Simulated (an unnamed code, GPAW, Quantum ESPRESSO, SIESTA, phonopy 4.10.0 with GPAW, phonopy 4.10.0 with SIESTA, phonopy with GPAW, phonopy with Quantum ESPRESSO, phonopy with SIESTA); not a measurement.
# BeH2 (Fm-3m): phonons from several programs, part 2 of 3

Wanted: supercells of BeH2 (Fm-3m) of one size, with several sources of forces.

Quantum ESPRESSO 7.5; DFT LDA, plane waves, GBRV ultrasoft pseudopotentials (first level; the others are named where they enter).

So far. Step 2 (A probe with smearing): No gap opens on this mesh, so smearing is kept; the start stands at -20 GPa. Step 5 (Force constants by phonopy, Quantum ESPRESSO LDA (own …): The lowest mode on the 2×2×2 mesh, acoustic ones at Γ apart, is imaginary, 1503i cm⁻¹.

The structure was built from a prototype and need not be the compound's stable phase.

### 8. From forces to phonons, GPAW LDA (own cell)

Level of this step: DFT LDA, scalar-relativistic, plane waves, GPAW PAW setups (phonopy 4.10.0 with GPAW).

Input file phonons.py:

```python
import numpy as np
import phonopy

ph = phonopy.load('phonopy_disp.yaml', produce_fc=False, is_nac=False)
f = np.load('forces.npy')
ph.forces = f - f.mean(axis=1, keepdims=True)
ph.produce_force_constants()
ph.symmetrize_force_constants()
ph.run_mesh([2, 2, 2], is_gamma_center=True)
for q, w, x in zip(ph.mesh.qpoints, ph.mesh.weights, ph.mesh.frequencies):
    print('q', np.round(q, 4), 'weight', w, 'THz', np.round(x, 3))
ph.run_mesh([15, 15, 15], is_gamma_center=True)
ph.run_thermal_properties(temperatures=[100, 300], cutoff_frequency=0.05)
for t, F, S, C in zip(*ph.thermal_properties.thermal_properties):
    print(f'T {t:.0f} K  F {F:.3f} kJ/mol  S {S:.3f} J/K/mol  Cv {C:.3f} J/K/mol')
```

Started as:

```
$ python phonons.py
```

The program printed:

```text
q [0. 0. 0.] weight 1 THz [-0.     0.     0.    13.027 13.027 13.027 36.501 36.501 36.501]
q [-0.5  0.   0. ] weight 4 THz [-0.45  -0.45   6.09  24.447 28.141 30.588 30.588 30.783 30.783]
q [-0.5 -0.5  0. ] weight 3 THz [-44.028 -18.906 -18.906  -6.594  -6.594  14.215  39.535  39.535  41.476]
T 100 K  F 30.251 kJ/mol  S 4.488 J/K/mol  Cv 7.321 J/K/mol
T 300 K  F 27.807 kJ/mol  S 19.881 J/K/mol  Cv 22.448 J/K/mol
```

Numbers from this step:

| Quantity | Value |
| --- | --- |
| share of modes beyond 3i cm⁻¹ on the dense interpolated mesh | 0.2893 |
| lowest frequency on the path | -1469 cm⁻¹ |
| highest optical zone-centre mode (no LO-TO term) | 1218 cm⁻¹ |
| lowest optical zone-centre mode | 434.5 cm⁻¹ |
| lowest mode on the q mesh (acoustic ones at the zone centre apart) | -1469 cm⁻¹ |

No LO-TO term; unit eigenvectors of the mass-weighted matrix. Modes at Γ, with each element's share of the kinetic energy:

```tsv
mode	frequency (cm⁻¹)	symmetry	Be %	H %
1	0.0	T1u	82	18
2	0.0	T1u	82	18
3	0.0	T1u	82	18
4	434.5	T1u	18	82
5	434.5	T1u	18	82
6	434.5	T1u	18	82
7	1217.5	T2g	0	100
8	1217.5	T2g	0	100
9	1217.5	T2g	0	100
```

Frequencies (cm⁻¹) at each irreducible wavevector; negative means imaginary. Frequencies by wavevector:

```tsv
q (fractions)	star	mode 1	mode 2	mode 3	mode 4	mode 5	mode 6	mode 7	mode 8	mode 9
0 0 0	1	0	0	0	434.5	434.5	434.5	1218	1218	1218
-0.5 0 0	4	-15.02	-15.02	203.2	815.5	938.7	1020	1020	1027	1027
-0.5 -0.5 0	3	-1469	-630.6	-630.6	-219.9	-219.9	474.2	1319	1319	1383
```

Phonopy, no LO-TO term. Phonon branches along the path, in cm⁻¹:

```tsv
point	branch 1	branch 2	branch 3	branch 4	branch 5	branch 6	branch 7	branch 8	branch 9
Γ	0	0	0	434	434	434	1218	1218	1218
halfway	-436	-265	-265	294	294	344	1090	1325	1325
X	-1469	-631	-631	-220	-220	474	1319	1319	1384
halfway	-1408	-594	-569	-208	-182	452	1300	1312	1394
U	-1234	-461	-340	-172	53	388	1244	1287	1417
jump to K	-1234	-461	-340	-172	53	388	1244	1287	1417
halfway	-330	126	228	260	861	866	950	956	1372
Γ	0	0	0	434	434	434	1218	1218	1218
halfway	98	98	139	632	723	723	1100	1162	1162
L	-15	-15	203	816	939	1020	1020	1027	1027
halfway	-686	-613	-140	215	295	926	952	1324	1350
W	-1082	-1044	-212	291	291	903	903	1390	1417
halfway	-1351	-762	-216	-116	-100	429	1224	1353	1402
X	-1469	-631	-631	-220	-220	474	1319	1319	1384
```

The phonon branches as a text plot (rows in cm⁻¹):

```
   1371 |      *******************                   ************
   1250 |******  *     ******     *********         **        **
   1129 |  *   **           ***   ***    ******** **        **
   1008 |   * *               *****          **********    *
    887 |    *                 ***            *****  ******
    767 |   **                ** **         ********       *
    646 |                    **   **      ****     *        *
    525 | **  *     ***             *   ***         *           *
    404 |***********   *******    ******                    ****
    283 |    ***            ******                   ******* *
    162 |  **   *         *** *******     *************     *
     42 |**                   *      ****** *********        *
    -79 | ***    *       *  **     ****           ****
   -200 |    **   **********     **                   ***********
   -321 |      **         **    *                             *
   -442 |      * *       *     *                     *
   -562 |         *** ***                            **        **
   -683 |            *        *                       *       ***
   -804 |       *            *                               *
   -925 |                   *                          **   *
  -1046 |        *                                      ****
  -1167 |                 **                               **
  -1287 |         *      *                                   *
  -1408 |          ******                                     ***
         Γ           X  U|K            Γ         L        W     X
```

Phonopy on the run's constants, 21x21x21 mesh, Gaussian sigma 21.1 cm-1. The phonon density of states by wavenumber; read off at these points; values in 1/cm⁻¹/cell:

```tsv
wavenumber (cm⁻¹)	Be	H
-1400.0	0	3.4e-4
-1300.0	0	5.9e-4
-1200.0	0	7.2e-4
-1100.0	0	9.2e-4
-1000.0	0	0.00103
-900.0	0	0.00110
-800.0	1.0e-5	0.00134
-700.0	1.0e-5	0.00159
-600.0	2.0e-5	0.00166
-500.0	5.5e-5	0.00166
-400.0	1.7e-4	0.00139
-300.0	4.9e-4	9.7e-4
-200.0	0.00611	9.7e-4
-170.5	0.00701	7.5e-4
-100.0	0.00499	3.7e-4
0.0	7.5e-4	5.0e-5
100.0	0.00322	3.2e-4
200.0	0.00659	6.5e-4
300.0	0.00549	0.00106
312.3	0.0055	0.00102
400.0	0.00310	0.00168
500.0	3.2e-4	0.00225
600.0	1.1e-4	0.00217
700.0	5.0e-5	0.00245
800.0	2.7e-5	0.00241
900.0	2.0e-5	0.00276
1000.0	1.0e-5	0.00365
1100.0	1.0e-5	0.00412
1200.0	1.0e-5	0.00569
1300.0	2.0e-5	0.00931
1333.8	2.0e-5	0.0104
1400.0	4.4e-6	0.00743
```

The thermal lines of the log leave the imaginary modes out and are not taken as results.

The highest mode goes from 1418 cm⁻¹ in the first level to 1431 cm⁻¹, in a cell 0.9 % larger.

### 9. Side by side: Quantum ESPRESSO LDA GBRV ultrasoft 45 (own cell) and GPAW LDA 650 (own cell)

Modes are matched by rank at each shared wavevector, so modes of unlike symmetry can be paired where their order differs.

Numbers from this step:

| Property | Result |
| --- | --- |
| root-mean-square difference | 64.14 cm⁻¹ |
| largest difference | 199.4 cm⁻¹ |
| root-mean-square difference on the path | 70.2 cm⁻¹ |
| largest difference on the path | 486.9 cm⁻¹ |

The 12 of 24 modes that differ most. Frequencies side by side:

```tsv
q (reciprocal lattice)	mode	Quantum ESPRESSO LDA GBRV ultrasoft 45 (own cell) (cm⁻¹)	GPAW LDA 650 (own cell) (cm⁻¹)
0 0 0	4	472.1	434.5
0 0 0	5	472.1	434.5
0 0 0	6	472.1	434.5
-0.5 0 0	1	59.19	-15.02
-0.5 0 0	2	59.19	-15.02
-0.5 0 0	3	230.3	203.2
-0.5 0 0	8	1045	1027
-0.5 0 0	9	1045	1027
-0.5 -0.5 0	1	-1503	-1469
-0.5 -0.5 0	2	-431.2	-630.6
-0.5 -0.5 0	3	-431.2	-630.6
-0.5 -0.5 0	6	458.8	474.2
```

Lines: Quantum ESPRESSO LDA GBRV ultrasoft 45 (own cell). Phonon branches along the path, in cm⁻¹:

```tsv
point	branch 1	branch 2	branch 3	branch 4	branch 5	branch 6	branch 7	branch 8	branch 9
Γ	0	0	0	472	472	472	1219	1219	1219
halfway	-496	-203	-203	339	420	420	1086	1319	1319
X	-1503	-431	-431	-215	-215	459	1310	1310	1371
halfway	-1436	-407	-364	-203	-178	437	1293	1307	1382
U	-1245	-298	-166	61	159	378	1241	1290	1404
K	-1245	-298	-166	61	159	378	1241	1290	1404
halfway	-251	137	235	332	850	875	955	978	1364
Γ	0	0	0	472	472	472	1219	1219	1219
halfway	114	114	164	653	762	762	1086	1159	1159
L	59	59	230	801	928	1034	1034	1045	1045
halfway	-654	-584	-127	218	292	952	979	1320	1342
W	-1058	-1022	-204	282	282	951	951	1378	1404
halfway	-1373	-647	-209	-98	387	429	1228	1343	1389
X	-1503	-431	-431	-215	-215	459	1310	1310	1371
```

The same for GPAW LDA 650 (own cell):

```tsv
point	branch 1	branch 2	branch 3	branch 4	branch 5	branch 6	branch 7	branch 8	branch 9
Γ	0	0	0	434	434	434	1218	1218	1218
X	-1469	-631	-631	-220	-220	474	1319	1319	1384
U	-1234	-461	-340	-172	53	388	1244	1287	1417
K	-1234	-461	-340	-172	53	388	1244	1287	1417
Γ	0	0	0	434	434	434	1218	1218	1218
L	-15	-15	203	816	939	1020	1020	1027	1027
W	-1082	-1044	-212	291	291	903	903	1390	1417
X	-1469	-631	-631	-220	-220	474	1319	1319	1384
```

The first set of phonon branches as a text plot (rows in cm⁻¹):

```
   1370 |      *******************                   ************
   1248 |******  **   ********    *********         **       ****
   1125 |  *   **           ****  ***    ******** **        *
   1003 |   * *               *****          ***************
    881 |    *                 ***           *** **        *
    759 |   **                ** **         * ******        *
    636 |  *                 **   **      ****     **
    514 |******     ***     **    *********         *        *  *
    392 |      *****   *****    **                          ****
    270 |   ***  *          ******             ***** *******  *
    147 | **              ***  ******    ******     *       *
     25 |**       *          **      ****      ******        *
    -97 |  ***          *****     ***                **       *
   -220 |     **** *******      **                     **********
   -342 |         **   ***     *                     *         *
   -464 |      *    ****                             *         **
   -586 |                     *                       *       *
   -709 |                                             *      *
   -831 |       *            *                         *    *
   -953 |                   *                           ** *
  -1075 |        *        **                             ***
  -1198 |                                                   *
  -1320 |         *      *                                   *
  -1442 |          ******                                     ***
         Γ           X   K             Γ         L        W     X
```

Differences on the mesh leave out the acoustic modes at Γ and count each listed wavevector once.

The largest difference on the solved modes is 199.4 cm⁻¹, 14 % of the first level's highest frequency, between 431i and 631i cm⁻¹ as paired by rank; along the path, away from Γ and branch by branch, the interpolated bands part by up to 487 cm⁻¹.

### 10. Displaced cells, SIESTA LDA SZ

Strictly confined atomic orbitals (SZ) keep the basis small; forces then carry an error of the basis and a ripple from the real-space grid.

This step: DFT LDA, numerical atomic orbitals (SZ), PseudoDojo norm-conserving pseudopotentials converted to PSML (SIESTA 5.4.2).

Input file forces.py:

```python
import os
import numpy as np
from ase.io import read, write
from ase.units import Rydberg
from ase.calculators.siesta import Siesta
from ase.calculators.siesta.parameters import Species
from glob import glob

def calculator(label):
    return Siesta(label='siesta', directory=label, command='mpirun -n 4 siesta < PREFIX.fdf > PREFIX.out', xc='PW92', basis_set='SZ',
                  energy_shift=0.01 * Rydberg, mesh_cutoff=800 * Rydberg, spin='non-polarized', pseudo_path=os.path.abspath('pseudo'), symlink_pseudos=True,
                  species=[Species(symbol=e, basis_set='SZ', pseudopotential=e + '.psml') for e in ['Be', 'H']],
                  fdf_arguments={'kgrid.MonkhorstPack': ['8 0 0 0.0', '0 8 0 0.0', '0 0 8 0.0'], 'SCF.DM.Tolerance': 1e-6, 'MaxSCFIterations': 200, 'SCF.MustConverge': True,
                                 'ElectronicTemperature': '0.1 eV', 'SCF.Mixer.Weight': 0.2, 'SCF.Mixer.History': 8, 'Diag.ParallelOverK': True, 'PAO.Polarization.NonPerturbative': True,
                                 'Grid.CellSampling': ['0.5 0.5 0.0', '0.5 0.0 0.5', '0.0 0.5 0.5']})

forces = []
for name in sorted(glob('POSCAR-*')):
    atoms = read(name, format='vasp')
    atoms.calc = calculator(name.replace('POSCAR', 'disp'))
    forces.append(atoms.get_forces())
    print(name, 'energy', round(atoms.get_potential_energy(), 6), 'eV  largest force', round(float(abs(forces[-1]).max()), 5), 'eV/A', flush=True)
np.save('forces.npy', np.array(forces))
```

Input file POSCAR:

```
Be H 
 1.0000000000000000
     0.0000000000000000    1.9540298999999997    1.9540298999999990
     1.9540298999999992    0.0000000000000000    1.9540298999999992
     1.9540298999999992    1.9540298999999997    0.0000000000000000
 Be  H  
   1   2
Direct
  0.0000000000000000  0.0000000000000000 -0.0000000000000000
  0.2500000000000000  0.2500000000000000  0.2500000000000000
  0.7499999999999999  0.7500000000000000  0.7500000000000000
```

Input file displace.py:

```python
import phonopy
from phonopy.interface.calculator import read_crystal_structure, write_supercells_with_displacements

cell, info = read_crystal_structure('POSCAR', interface_mode='vasp')
ph = phonopy.Phonopy(cell, supercell_matrix=[2, 2, 2], primitive_matrix='P')
ph.generate_displacements(distance=0.02)
write_supercells_with_displacements('vasp', ph.supercell, ph.supercells_with_displacements)
ph.save('phonopy_disp.yaml')
print(len(ph.supercells_with_displacements), 'displaced supercells of', len(ph.supercell), 'atoms')
```

Started as:

```
$ python displace.py
$ python forces.py
```

The program printed:

```text
POSCAR-001 energy -3210.291558 eV  largest force 0.16748 eV/A
POSCAR-002 energy -3210.292599 eV  largest force 0.09292 eV/A
```

Numbers from this step:

```yaml
net_force_left_over_by_displaced_cell: 2.00e-4, 3.00e-5 eV/Å
```

The largest force components lie between 0.093 and 0.17 eV/Å.

### 11. From forces to phonons, SIESTA LDA SZ

phonons.py is that of step 8.

Started as:

```
$ python phonons.py
```

The program printed:

```text
q [0. 0. 0.] weight 1 THz [-0.     0.     0.    16.941 16.941 16.941 56.281 56.281 56.281]
q [-0.5  0.   0. ] weight 4 THz [10.296 10.296 18.748 45.769 45.769 46.727 46.727 52.456 59.02 ]
q [-0.5 -0.5  0. ] weight 3 THz [-81.899 -35.183 -35.183  14.998  14.998  26.663  61.118  61.118  68.421]
T 100 K  F 53.872 kJ/mol  S 0.956 J/K/mol  Cv 2.407 J/K/mol
T 300 K  F 52.858 kJ/mol  S 10.226 J/K/mol  Cv 16.998 J/K/mol
```

Worked out from the results:

* share of modes beyond 3i cm⁻¹ on the dense interpolated mesh: 0.1948
* lowest frequency on the path: -2732 cm⁻¹
* highest optical zone-centre mode (no LO-TO term): 1877 cm⁻¹
* lowest optical zone-centre mode: 565.1 cm⁻¹
* lowest mode on the q mesh (acoustic ones at the zone centre apart): -2732 cm⁻¹

No LO-TO term; unit eigenvectors of the mass-weighted matrix. The modes at Γ (shares of kinetic energy by element, %):

```tsv
mode	frequency (cm⁻¹)	symmetry	Be %	H %
1	0.0	T1u	82	18
2	0.0	T1u	82	18
3	0.0	T1u	82	18
4	565.1	T1u	18	82
5	565.1	T1u	18	82
6	565.1	T1u	18	82
7	1877.3	T2g	0	100
8	1877.3	T2g	0	100
9	1877.3	T2g	0	100
```

Displacements in mode 4 (565.1 cm⁻¹), the largest set to 1:
```
Be1 -0.04 -0.22 -0.02
H2   0.18  1.00  0.10
H3   0.18  1.00  0.10
```

Displacements in mode 7 (1877.3 cm⁻¹), the largest set to 1:
```
Be1  0.00  0.00  0.00
H2  -0.10  1.00 -0.23
H3   0.10 -1.00  0.23
```

Frequencies (cm⁻¹) at each irreducible wavevector; negative means imaginary. Frequencies by wavevector:

```tsv
q (fractions)	star	mode 1	mode 2	mode 3	mode 4	mode 5	mode 6	mode 7	mode 8	mode 9
0 0 0	1	0	0	0	565.1	565.1	565.1	1877	1877	1877
-0.5 0 0	4	343.4	343.4	625.4	1527	1527	1559	1559	1750	1969
-0.5 -0.5 0	3	-2732	-1174	-1174	500.3	500.3	889.4	2039	2039	2282
```

The thermal lines of the log leave the imaginary modes out and are not taken as results.

The highest mode goes from 1418 cm⁻¹ in the first level to 2376 cm⁻¹ in the same cell.

### 12. Side by side: Quantum ESPRESSO LDA GBRV ultrasoft 45 (own cell) and SIESTA LDA SZ

Modes are paired by rank here, not by symmetry.

Numbers from this step:

```
root-mean-square difference             : 650.0 cm⁻¹
largest difference                      : 1229 cm⁻¹
root-mean-square difference on the path : 640.6 cm⁻¹
largest difference on the path          : 1228 cm⁻¹
```

The 12 of 24 modes that differ most. Frequencies side by side:

```tsv
q (reciprocal lattice)	mode	Quantum ESPRESSO LDA GBRV ultrasoft 45 (own cell) (cm⁻¹)	SIESTA LDA SZ (cm⁻¹)
0 0 0	7	1219	1877
-0.5 0 0	4	801	1527
-0.5 0 0	8	1045	1750
-0.5 0 0	9	1045	1969
-0.5 -0.5 0	1	-1503	-2732
-0.5 -0.5 0	2	-431.2	-1174
-0.5 -0.5 0	3	-431.2	-1174
-0.5 -0.5 0	4	-215	500.3
-0.5 -0.5 0	5	-215	500.3
-0.5 -0.5 0	7	1310	2039
-0.5 -0.5 0	8	1310	2039
-0.5 -0.5 0	9	1371	2282
```

Lines: Quantum ESPRESSO LDA GBRV ultrasoft 45 (own cell). Phonon branches along the path, in cm⁻¹:

```tsv
point	branch 1	branch 2	branch 3	branch 4	branch 5	branch 6	branch 7	branch 8	branch 9
Γ	0	0	0	472	472	472	1219	1219	1219
halfway	-496	-203	-203	339	420	420	1086	1319	1319
X	-1503	-431	-431	-215	-215	459	1310	1310	1371
halfway	-1436	-407	-364	-203	-178	437	1293	1307	1382
U	-1245	-298	-166	61	159	378	1241	1290	1404
K	-1245	-298	-166	61	159	378	1241	1290	1404
halfway	-251	137	235	332	850	875	955	978	1364
Γ	0	0	0	472	472	472	1219	1219	1219
halfway	114	114	164	653	762	762	1086	1159	1159
L	59	59	230	801	928	1034	1034	1045	1045
halfway	-654	-584	-127	218	292	952	979	1320	1342
W	-1058	-1022	-204	282	282	951	951	1378	1404
halfway	-1373	-647	-209	-98	387	429	1228	1343	1389
X	-1503	-431	-431	-215	-215	459	1310	1310	1371
```

The same for SIESTA LDA SZ:

```tsv
point	branch 1	branch 2	branch 3	branch 4	branch 5	branch 6	branch 7	branch 8	branch 9
Γ	0	0	0	565	565	565	1877	1877	1877
X	-2732	-1174	-1174	500	500	889	2039	2039	2282
U	-2278	-943	-818	444	647	846	1991	2064	2350
K	-2278	-943	-818	444	647	846	1991	2064	2350
Γ	0	0	0	565	565	565	1877	1877	1877
L	343	343	625	1527	1527	1559	1559	1750	1969
W	-1974	-1939	496	710	710	1418	1418	2282	2315
X	-2732	-1174	-1174	500	500	889	2039	2039	2282
```

The first set of phonon branches as a text plot (rows in cm⁻¹):

```
   2269 |
   2056 |
   1844 |
   1631 |
   1418 |      *******************                   ************
   1205 |****** ***  **********   **************  ****      *****
    992 |   * **             ******         ****************
    780 |   **                *****        *********       **
    567 |******             ***   ***********      **        *
    354 |    *****************  **                   ************
    141 | ***     *       ************* ***************     ***
    -72 |******    *   *******    ******            ****      *
   -284 |      ***********      **                   *  *********
   -497 |      *    ****      **                     **       ***
   -710 |                    *                        *      *
   -923 |       *           *                          ******
  -1136 |        *        **                              ***
  -1349 |         **   ***                                   **
  -1561 |           ***                                        **
  -1774 |
  -1987 |
  -2200 |
  -2413 |
  -2625 |
         Γ           X   K             Γ         L        W     X
```

Differences on the mesh leave out the acoustic modes at Γ and count each listed wavevector once.

The largest difference on the solved modes is 1228.5 cm⁻¹, 87 % of the first level's highest frequency, between 1503i and 2732i cm⁻¹ as paired by rank.

### 13. Displaced cells, GPAW LDA dzp

Atomic orbitals (dzp) on a grid make a smaller and less complete basis than plane waves.

This step: DFT LDA, scalar-relativistic, numerical atomic orbitals (dzp), GPAW PAW setups (GPAW 26.7.0).

Input file forces.py:

```python
import os
import numpy as np
from ase.io import read, write
from gpaw import GPAW, FermiDirac
from glob import glob
from ase.parallel import parprint, world

def calculator(label):
    return GPAW(mode='lcao', basis='dzp', h=0.14, xc='LDA', kpts={'size': (8, 8, 8), 'gamma': True},
                occupations=FermiDirac(0.1), convergence={'density': 1e-7}, maxiter=200, txt=label + '.txt')

forces = []
for name in sorted(glob('POSCAR-*')):
    atoms = read(name, format='vasp')
    atoms.calc = calculator(name.replace('POSCAR', 'disp'))
    forces.append(atoms.get_forces())
    parprint(name, 'energy', round(atoms.get_potential_energy(), 6), 'eV  largest force', round(float(abs(forces[-1]).max()), 5), 'eV/A', flush=True)
if world.rank == 0:
    np.save('forces.npy', np.array(forces))
```

POSCAR is that of step 10.

displace.py is that of step 10.

Started as:

```
$ python displace.py
$ mpirun -n 4 gpaw python forces.py
```

The program printed:

```text
POSCAR-001 energy -74.000566 eV  largest force 0.01703 eV/A
POSCAR-002 energy -73.999949 eV  largest force 0.04702 eV/A
```

Numbers from this step:

* net force left over, by displaced cell: 0.00121, 0.00399 eV/Å

The largest force components lie between 0.017 and 0.047 eV/Å.

[end of part 2 of 3]

[Host names and launcher messages were left out of these logs when they were recorded.]

[Logs are printed without paths, hosts, clocks, repeated set-up lines and the standing remarks that a program may print on its own settings, such as how far it seeks lower states.]

[Hosts, paths, dates, database ids (printed as entryN), source tags and the programs' standing remarks are cut or masked in the printed files.]
